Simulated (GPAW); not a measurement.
**How the plane-wave cutoff moves the magnetism of 1 ML Fe on Ir(111), fcc site, 1 substrate layers**

Two starts of 1 ML Fe on Ir(111), fcc site, 1 substrate layers are run at each rung of the plane-wave cutoff. Which rung is enough?

Method: PBE; plane waves with GPAW's PAW setups, scalar-relativistic, in GPAW 26.7.0.

Report form: the programs' logs are mostly left out.

### Step 1. The structure

The cell holds 2 atoms: 1 Ir and 1 Fe. Cell: a = 2.709 Å, b = 2.709 Å, c = 16.095 Å, α = 90.0°, β = 90.0°, γ = 120.0°. pseudomorphic film on the substrate's lattice, hard-sphere layer spacings, unrelaxed, 14 A of vacuum. Vacuum lies along c.

### Step 2. Rung 1 (250 eV), start ferro +

The ladder starts at a low cutoff and climbs, to see from where on the results stand still.

order1.py

```python
import json
import numpy as np
from ase import Atoms
from ase.parallel import paropen, parprint
from gpaw import GPAW

atoms = Atoms(['Ir', 'Fe'],
    cell=[[2.709068, 0.0, 0.0],
         [-1.354534, 2.346121, 0.0],
         [0.0, 0.0, 16.095099]],
    scaled_positions=[[0.0, 0.0, 0.434915],
         [0.666667, 0.333333, 0.565085]],
    pbc=True,
    magmoms=[0.0, 2.8])
atoms.calc = GPAW(mode={'name': 'pw', 'ecut': 250},
    xc='PBE',
    kpts={'size': (12, 12, 1), 'gamma': True},
    occupations={'name': 'fermi-dirac', 'width': 0.1},
    convergence={'density': 1e-05, 'energy': 1e-05},
    maxiter=200,
    symmetry={'tolerance': 1e-4},
    txt='order1.txt')
e = atoms.get_potential_energy(force_consistent=True)
res = {'free_energy': e, 'energy_sigma0': atoms.get_potential_energy(), 'fermi_energy': atoms.calc.get_fermi_level()}
res['moments'] = atoms.get_magnetic_moments().tolist()
res['total'] = atoms.get_magnetic_moment()
parprint('site moments (muB):', np.round(res['moments'], 3))
parprint(f"total moment: {res['total']:.3f} muB")
parprint(f'free energy: {e:.6f} eV')
atoms.calc.write('order1.gpw')
with paropen('results.json', 'w') as f:
    json.dump(res, f)
```

Command:

```
$ OMP_NUM_THREADS=1 mpirun -n 2 gpaw python order1.py > order1.log
```

Elapsed: 9.6 s, on 2 MPI ranks of Arm Neoverse V2, shared host; peak memory 0.33 GiB; 19 s of CPU time.

Read from the output:

* magnetization: 3.141 μB
* final state: ferromagnetic
* largest moment: 2.871 μB

After 17 cycles the largest moment stands at 2.87 μB.

### Step 3. Rung 1 (250 eV), start antiferro q=(0,1/2,0) +-

The second start gives the energy difference between the two end states, the quantity that is followed up the ladder. Its q is in fractions of the reciprocal vectors of the first run's cell.

order2.py

```python
import json
import numpy as np
from ase import Atoms
from ase.parallel import paropen, parprint
from gpaw import GPAW

atoms = Atoms(['Ir', 'Ir', 'Fe', 'Fe'],
    cell=[[2.709068, 0.0, 0.0],
         [-2.709068, 4.692242, 0.0],
         [0.0, 0.0, 16.095099]],
    scaled_positions=[[0.0, 0.0, 0.434915],
         [0.0, 0.5, 0.434915],
         [0.666667, 0.1666665, 0.565085],
         [0.666667, 0.6666665, 0.565085]],
    pbc=True,
    magmoms=[0.0, 0.0, 2.8, -2.8])
atoms.calc = GPAW(mode={'name': 'pw', 'ecut': 250},
    xc='PBE',
    kpts={'size': (12, 6, 1), 'gamma': True},
    occupations={'name': 'fermi-dirac', 'width': 0.1},
    convergence={'density': 1e-05, 'energy': 1e-05},
    maxiter=200,
    symmetry={'tolerance': 1e-4},
    txt='order2.txt')
e = atoms.get_potential_energy(force_consistent=True)
res = {'free_energy': e, 'energy_sigma0': atoms.get_potential_energy(), 'fermi_energy': atoms.calc.get_fermi_level()}
res['moments'] = atoms.get_magnetic_moments().tolist()
res['total'] = atoms.get_magnetic_moment()
parprint('site moments (muB):', np.round(res['moments'], 3))
parprint(f"total moment: {res['total']:.3f} muB")
parprint(f'free energy: {e:.6f} eV')
atoms.calc.write('order2.gpw')
with paropen('results.json', 'w') as f:
    json.dump(res, f)
```

Command:

```
$ OMP_NUM_THREADS=1 mpirun -n 2 gpaw python order2.py > order2.log
```

Elapsed: 55 s, on 2 MPI ranks; peak memory 0.45 GiB.

Spin moment in the augmentation sphere by atom:

```csv
atom,spin moment in the augmentation sphere (μB)
Ir1,0.02
Ir2,-0.02
Fe3,2.78
Fe4,-2.78
```

Read from the output:

- magnetization: 0 μB
- final state: antiferromagnetic

This start lies +22.6 meV a seeded atom from the first; its largest moment is 2.78 μB.

### Step 4. Rung 2 (325 eV), start ferro +

order1.py is the script of step 2 with these lines changed:

```diff
@@ -14,3 +14,3 @@
     magmoms=[0.0, 2.8])
-atoms.calc = GPAW(mode={'name': 'pw', 'ecut': 250},
+atoms.calc = GPAW(mode={'name': 'pw', 'ecut': 325},
     xc='PBE',
```

Command:

```
$ OMP_NUM_THREADS=1 mpirun -n 2 gpaw python order1.py > order1.log
```

Elapsed: 13 s, on 2 MPI ranks; peak memory 0.36 GiB; 26 s of CPU time.

Numbers from this step:

```yaml
magnetization: 3.151 μB
final_state: ferromagnetic
largest_moment: 2.877 μB
```

The largest moment moves by +0.01 μB from rung 1, at 1.3 times its CPU time.

### Step 5. Rung 2 (325 eV), start antiferro q=(0,1/2,0) +-

order2.py is the script of step 3 with these lines changed:

```diff
@@ -16,3 +16,3 @@
     magmoms=[0.0, 0.0, 2.8, -2.8])
-atoms.calc = GPAW(mode={'name': 'pw', 'ecut': 250},
+atoms.calc = GPAW(mode={'name': 'pw', 'ecut': 325},
     xc='PBE',
```

Command:

```
$ OMP_NUM_THREADS=1 mpirun -n 2 gpaw python order2.py > order2.log
```

The job ended after 88 s (2 MPI ranks; peak memory 0.54 GiB; 2.9 min of CPU time).

This step gave:

```yaml
magnetization: 0 μB
final_state: antiferromagnetic
largest_moment: 2.782 μB
```

This start lies +25.0 meV a seeded atom from the first, a change of +2.3 meV since rung 1; its largest moment is 2.78 μB.

### Step 6. Rung 3 (400 eV), start ferro +

order1.py is the script of step 4 with these lines changed:

```diff
@@ -14,3 +14,3 @@
     magmoms=[0.0, 2.8])
-atoms.calc = GPAW(mode={'name': 'pw', 'ecut': 325},
+atoms.calc = GPAW(mode={'name': 'pw', 'ecut': 400},
     xc='PBE',
```

Command:

```
$ OMP_NUM_THREADS=1 mpirun -n 2 gpaw python order1.py > order1.log
```

The job ended after 18 s (2 MPI ranks; peak memory 0.4 GiB; 35 s of CPU time).

This step gave:

```
magnetization  : 3.151 μB
final state    : ferromagnetic
largest moment : 2.882 μB
```

The largest moment is that of rung 2, at 1.4 times its CPU time.

### Step 7. Rung 3 (400 eV), start antiferro q=(0,1/2,0) +-

order2.py is the script of step 5 with these lines changed:

```diff
@@ -16,3 +16,3 @@
     magmoms=[0.0, 0.0, 2.8, -2.8])
-atoms.calc = GPAW(mode={'name': 'pw', 'ecut': 325},
+atoms.calc = GPAW(mode={'name': 'pw', 'ecut': 400},
     xc='PBE',
```

Command:

```
$ OMP_NUM_THREADS=1 mpirun -n 2 gpaw python order2.py > order2.log
```

Wall time 2.2 min (2 MPI ranks); peak memory 0.62 GiB; 4.4 min of CPU time.

Read from the output:

```yaml
magnetization: 0 μB
final_state: antiferromagnetic
largest_moment: 2.786 μB
```

This start lies +24.9 meV a seeded atom from the first, a change of -0.1 meV since rung 2; its largest moment is 2.79 μB.

### Step 8. Rung 4 (500 eV), start ferro +

order1.py is the script of step 6 with these lines changed:

```diff
@@ -14,3 +14,3 @@
     magmoms=[0.0, 2.8])
-atoms.calc = GPAW(mode={'name': 'pw', 'ecut': 400},
+atoms.calc = GPAW(mode={'name': 'pw', 'ecut': 500},
     xc='PBE',
```

Command:

```
$ OMP_NUM_THREADS=1 mpirun -n 2 gpaw python order1.py > order1.log
```

Elapsed: 20 s, on 2 MPI ranks; peak memory 0.42 GiB.

Numbers from this step:

```yaml
magnetization: 3.152 μB
final_state: ferromagnetic
largest_moment: 2.885 μB
```

The largest moment is that of rung 3, at 1.1 times its CPU time.

### Step 9. Rung 4 (500 eV), start antiferro q=(0,1/2,0) +-

order2.py is the script of step 7 with these lines changed:

```diff
@@ -16,3 +16,3 @@
     magmoms=[0.0, 0.0, 2.8, -2.8])
-atoms.calc = GPAW(mode={'name': 'pw', 'ecut': 400},
+atoms.calc = GPAW(mode={'name': 'pw', 'ecut': 500},
     xc='PBE',
```

Command:

```
$ OMP_NUM_THREADS=1 mpirun -n 2 gpaw python order2.py > order2.log
```

Wall time 2.5 min (2 MPI ranks); peak memory 0.72 GiB; 5.1 min of CPU time.

This step gave:

* magnetization: 0 μB
* final state: antiferromagnetic
* largest moment: 2.789 μB

This start lies +26.4 meV a seeded atom from the first, a change of +1.6 meV since rung 3; its largest moment is 2.79 μB.

### Step 10. Rung 5 (650 eV), start ferro +

order1.py is the script of step 8 with these lines changed:

```diff
@@ -14,3 +14,3 @@
     magmoms=[0.0, 2.8])
-atoms.calc = GPAW(mode={'name': 'pw', 'ecut': 500},
+atoms.calc = GPAW(mode={'name': 'pw', 'ecut': 650},
     xc='PBE',
```

Command:

```
$ OMP_NUM_THREADS=1 mpirun -n 2 gpaw python order1.py > order1.log
```

The job ended after 26 s (2 MPI ranks; peak memory 0.49 GiB).

This step gave:

* magnetization: 3.152 μB
* final state: ferromagnetic
* largest moment: 2.885 μB

The largest moment is that of rung 4, at 1.3 times its CPU time.

### Step 11. Rung 5 (650 eV), start antiferro q=(0,1/2,0) +-

order2.py is the script of step 9 with these lines changed:

```diff
@@ -16,3 +16,3 @@
     magmoms=[0.0, 0.0, 2.8, -2.8])
-atoms.calc = GPAW(mode={'name': 'pw', 'ecut': 500},
+atoms.calc = GPAW(mode={'name': 'pw', 'ecut': 650},
     xc='PBE',
```

Command:

```
$ OMP_NUM_THREADS=1 mpirun -n 2 gpaw python order2.py > order2.log
```

Elapsed: 3.7 min, on 2 MPI ranks; peak memory 0.9 GiB.

Numbers from this step:

```yaml
magnetization: 0 μB
final_state: antiferromagnetic
largest_moment: 2.789 μB
```

This start lies +26.6 meV a seeded atom from the first, a change of +0.1 meV since rung 4; its largest moment is 2.79 μB.

### Step 12. Rung 6 (800 eV), start ferro +

order1.py is the script of step 10 with these lines changed:

```diff
@@ -14,3 +14,3 @@
     magmoms=[0.0, 2.8])
-atoms.calc = GPAW(mode={'name': 'pw', 'ecut': 650},
+atoms.calc = GPAW(mode={'name': 'pw', 'ecut': 800},
     xc='PBE',
```

Command:

```
$ OMP_NUM_THREADS=1 mpirun -n 2 gpaw python order1.py > order1.log
```

Run time: 46 s. Hardware: 2 MPI ranks; peak memory 0.52 GiB.

Read from the output:

| Quantity | Value |
| --- | --- |
| magnetization | 3.152 μB |
| final state | ferromagnetic |
| largest moment | 2.887 μB |

The largest moment is that of rung 5, at 1.8 times its CPU time.

### Step 13. Rung 6 (800 eV), start antiferro q=(0,1/2,0) +-

order2.py is the script of step 11 with these lines changed:

```diff
@@ -16,3 +16,3 @@
     magmoms=[0.0, 0.0, 2.8, -2.8])
-atoms.calc = GPAW(mode={'name': 'pw', 'ecut': 650},
+atoms.calc = GPAW(mode={'name': 'pw', 'ecut': 800},
     xc='PBE',
```

Command:

```
$ OMP_NUM_THREADS=1 mpirun -n 2 gpaw python order2.py > order2.log
```

Run time: 5.8 min. Hardware: 2 MPI ranks; peak memory 1.2 GiB; 12 min of CPU time.

Numbers from this step:

```yaml
magnetization: 0 μB
final_state: antiferromagnetic
largest_moment: 2.791 μB
```

This start lies +26.9 meV a seeded atom from the first, a change of +0.3 meV since rung 5; its largest moment is 2.79 μB.

### Step 14. Another try

An input with a fault is tried, to see how the program answers.

run.py

```python
import json
import numpy as np
from ase import Atoms
from ase.parallel import paropen, parprint
from gpaw import GPAW

atoms = Atoms(['Ir', 'Fe'],
    cell=[[2.709068, 0.0, 0.0],
         [-1.354534, 2.346121, 0.0],
         [0.0, 0.0, 16.095099]],
    scaled_positions=[[0.0, 0.0, 0.434915],
         [0.666667, 0.333333, 0.565085]],
    pbc=True,
    magmoms=[0.0, 2.8])
atoms.calc = GPAW(mode={'name': 'pw', 'ecut': 550},
    xc='PBE',
    kpts={'size': (12, 12, 1), 'gamma': True},
    occupations={'name': 'fermi-dirac', 'width': 0.1},
    convergence={'density': 1e-05, 'energy': 1e-05},
    nbands=2,
    maxiter=100,
    symmetry={'tolerance': 1e-4},
    txt='run.txt')
e = atoms.get_potential_energy(force_consistent=True)
res = {'free_energy': e, 'energy_sigma0': atoms.get_potential_energy(), 'fermi_energy': atoms.calc.get_fermi_level()}
res['moments'] = atoms.get_magnetic_moments().tolist()
res['total'] = atoms.get_magnetic_moment()
parprint('site moments (muB):', np.round(res['moments'], 3))
parprint(f"total moment: {res['total']:.3f} muB")
parprint(f'free energy: {e:.6f} eV')
atoms.calc.write('run.gpw')
with paropen('results.json', 'w') as f:
    json.dump(res, f)
```

Command:

```
$ OMP_NUM_THREADS=1 mpirun -n 2 gpaw python run.py > run.log
```

The job ended after 12 s (2 MPI ranks; peak memory 0.28 GiB).

The input was rejected at the start.

The program's message: “ValueError: Too few bands! Electrons: 23.0, bands: 2”

The fault put into the input: fewer bands than electrons.

There must be at least one state for every electron of the larger spin.

### Step 15. The rungs together

Ladder, by row:

```csv
rung,cutoff (eV),state from the first start,state from the second start,second less first (meV a seeded atom),"moment, first (μB)","moment, second (μB)",CPU time (s)
1,250,ferromagnetic,antiferromagnetic,22.65,2.871,2.778,127.9
2,325,ferromagnetic,antiferromagnetic,24.96,2.877,2.782,201.7
3,400,ferromagnetic,antiferromagnetic,24.88,2.882,2.786,298.9
4,500,ferromagnetic,antiferromagnetic,26.45,2.885,2.789,343.9
5,650,ferromagnetic,antiferromagnetic,26.55,2.885,2.789,494.1
6,800,ferromagnetic,antiferromagnetic,26.88,2.887,2.791,791
```

### Step 16. Summary of results

```yaml
range_of_the_moment_in_the_table_first_start: 2.87 to 2.89 μB
range_of_cpu_time: 2.1 min to 13 min
range_of_the_energy_difference: 22.6 to 26.9 meV a seeded atom
first_rung_from_which_all_stay_within_2_mev_of_the_last: 4
```

In words: From rung 4 on the result stays within 0.44 meV of the last rung, inside the margin of 2 meV set for it, at 43 % of the last rung's cost. The first start ends lower on every rung of the table; whether functional and cell give the true order is another question.

[Logs and program files are shortened in this print: banners, set-up blocks, solver, clock and traceback lines can be left out without a mark of their own.]

[Logs are printed without paths, hosts, clocks, repeated set-up lines and the standing remarks that a program may print on its own settings, such as how far it seeks lower states.]

[Hosts, paths, dates, database ids (printed as entryN), source tags and the programs' standing remarks are cut or masked in the printed files.]

[Where a cell is said to come from a database of computed structures, the database is the Materials Project.]
